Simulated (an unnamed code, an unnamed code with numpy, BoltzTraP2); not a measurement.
# BaCaTe2 (invented, alpha-NaFeO2 type): Seebeck coefficient, 900 K against p-type doping, fitted and tested on a withheld row

System: BaCaTe2 (invented, alpha-NaFeO2 type), 1 Ca, 1 Ba and 2 Te in the cell, space group R-3m. Cell as run: a = 8.113, b = 8.113, c = 8.113 Å, angles 33.5, 33.5, 33.5°, 4 atoms. From the study “BaCaTe2 (invented, alpha-NaFeO2 type): band edges, effective masses and transport”.

Method: DFT PBEsol, scalar-relativistic, plane waves, PAW (unnamed code). Settings shared by all rows: cutoff 420 eV. At 300 K and 1e18 cm⁻³ the holes give a Lorenz number of 2.44e-8 V²/K², against 1.86e-8 for one parabolic band: non-parabolic or further bands raise it, and so does an edge that the interpolation resolves poorly, so the value is rough. Semilocal functionals usually give gaps that are too small, and light masses that are too light along with them. Spin–orbit coupling is left out, which can shift and split bands of the heavier elements. The structure was built on a prototype and is not known to exist; its stability against other structures was not tested.

Boltzmann transport in rigid bands with a constant relaxation time, without phonon drag. Mean of the diagonal.

Computed values, one withheld:

```csv
p-type doping (cm⁻³),"Seebeck coefficient, 900 K (μV/K)"
1.000e17,639.5
1.000e18,655.9
3.000e18,564.0
1.000e19,461.5
3.000e19,?
1.000e20,273.0
3.000e20,192.9
1.000e21,119.9
```

Q: Choose a law, fit it, and give the withheld Seebeck coefficient, 900 K (p-type doping = 3.000e19 cm⁻³).

**Law.** For a non-degenerate semiconductor the Seebeck coefficient moves by (k/e) ln 10 = 198 μV/K for each decade of carriers, a straight line in log10 n. Only rows with |S| over 200 μV/K (a picked bound, near the onset of degeneracy) and past any maximum of |S| are used. In symbols, S = c0 + c1 log10 n, with Seebeck coefficient, 900 K in μV/K.

**Fit.** Least squares on 3 rows: the means are 19.159 for log10 n and 432.833 for the value; the sums about the means are Sxx = 1.19769 and Sxy = -228.433. So c1 = Sxy/Sxx = -190.729 and c0 = 432.833 − c1 × 19.159 = 4087.01.

| p-type doping (cm⁻³) | log10 n | computed | fit | computed − fit |
| --- | --- | --- | --- | --- |
| 3.000e18 | 18.477 | 564.0 | 562.91 | 1.09 |
| 1.000e19 | 19 | 461.5 | 463.16 | -1.66 |
| 1.000e20 | 20 | 273.0 | 272.43 | 0.57 |

The slope is -191 μV/K a decade, 96 % of the non-degenerate 198.

**Prediction.** At p-type doping = 3.000e19 cm⁻³, log10 n = 19.477, so the law predicts 372.18 μV/K. The computed value is 369.4 μV/K, 2.78 below the prediction (0.7 % of it). The row lies between fitted rows, so this is an interpolation.

Measured cost of this study's runs, whether or not they are used above (unnamed code, PBEsol, BaCaTe2, 4 atoms, cutoff 420 eV), all on 2 threads of Arm Neoverse V2, shared host:

| run | k-mesh | dense mesh | runs | wall time |
| --- | --- | --- | --- | --- |
| SCF | 6×6×6 | – | 1 | 4.2 s |
| cell relaxation | 6×6×6 | – | 1 | 22 s |
| cell relaxation | 9×9×9 | – | 2 | 22 to 34 s each |
| SCF, dense-mesh levels and bands, from a saved state | 9×9×9 | 18×18×18 | 1 | 60 s |
| SCF and states at listed k-points, from a saved state | 9×9×9 | – | 1 | 20 s |

[Launcher and loader lines and one remark on files are left out of these logs.]

[Logs are printed without paths, hosts, clocks, repeated set-up lines and the standing remarks that a program may print on its own settings, such as how far it seeks lower states.]

[Hosts, paths, dates, database ids (printed as entryN), source tags and the programs' standing remarks are cut or masked in the printed files.]
